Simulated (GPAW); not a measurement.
# Calculated records

```xyz
3
Lattice="4.125 0.000 0.000 -2.062 3.572 0.000 0.000 0.000 14.700" Properties=species:S:1:pos:R:3 subject="A GW chain in GPAW: CaBr2 (2H monolayer)" method="DFT, PBE, plane waves, PAW (and 1 further level or step)" program="GPAW 26.7.0" settings_of_one_run="cutoff 550 eV, GPAW PAW setups 1.2.1 data release, 9×9×1 k-mesh" notes="Values taken over the cell’s volume include its vacuum. The start is a generated structure, not a measured one. Limits: no spin-orbit coupling. Bands and cutoff are finite, so the gap is not at the basis limit. The miss can reach some tenths of an eV and take either sign; the mesh is an error of its own." pbe_gap="4.20 eV, indirect (only 1 meV under the direct gap)" g0w0_gap_on_the_mesh="7.19 eV" gw_settings="6×6×1 mesh, 163 bands, screening to 48 eV, full frequency, Hilbert transform" known_limits="not at the basis limit; no spin-orbit coupling"
Ca    0.000    2.381    7.350
Br    2.062    1.191    9.105
Br    2.062    1.191    5.595
```

Wall times in the study that this comes from, which may hold more runs than are used here (GPAW, PBE, CaBr2, 3 atoms), on shared hosts:

| run | k-mesh | cutoff | bands | screening cutoff | frequencies | hardware | wall time |
| --- | --- | --- | --- | --- | --- | --- | --- |
| relaxation | 9×9×1 | 550 eV | – | – | – | 8 MPI ranks of Arm Neoverse V1 | 34 s |
| SCF | 9×9×1 | 450 eV | – | – | – | 8 MPI ranks of Arm Neoverse V1 | 7.8 s |
| bands | – | 450 eV | – | – | – | 8 MPI ranks of Arm Neoverse V1 | 11 s |
| states at fixed density | 6×6×1 | 450 eV | 361 | – | – | 7 MPI ranks of Arm Neoverse V1 | 1.8 min |
| G0W0 | 6×6×1 | 450 eV | 163 | 48 eV | full frequency | 8 MPI ranks of Arm Neoverse V1 | 47 s |

Each time is that of one step. Some steps read the files of earlier runs, which need not all be listed here.

[Paths, hosts, dates, memory and timing lines, banners, echoed tables and standing remarks are left out of the program output.]

[Logs are printed without paths, hosts, clocks, repeated set-up lines and the standing remarks that a program may print on its own settings, such as how far it seeks lower states.]

[Runs of the session that timed out or met a known fault of the program may be left out.]

[Hosts, paths, dates, database ids (printed as entryN), source tags and the programs' standing remarks are cut or masked in the printed files.]
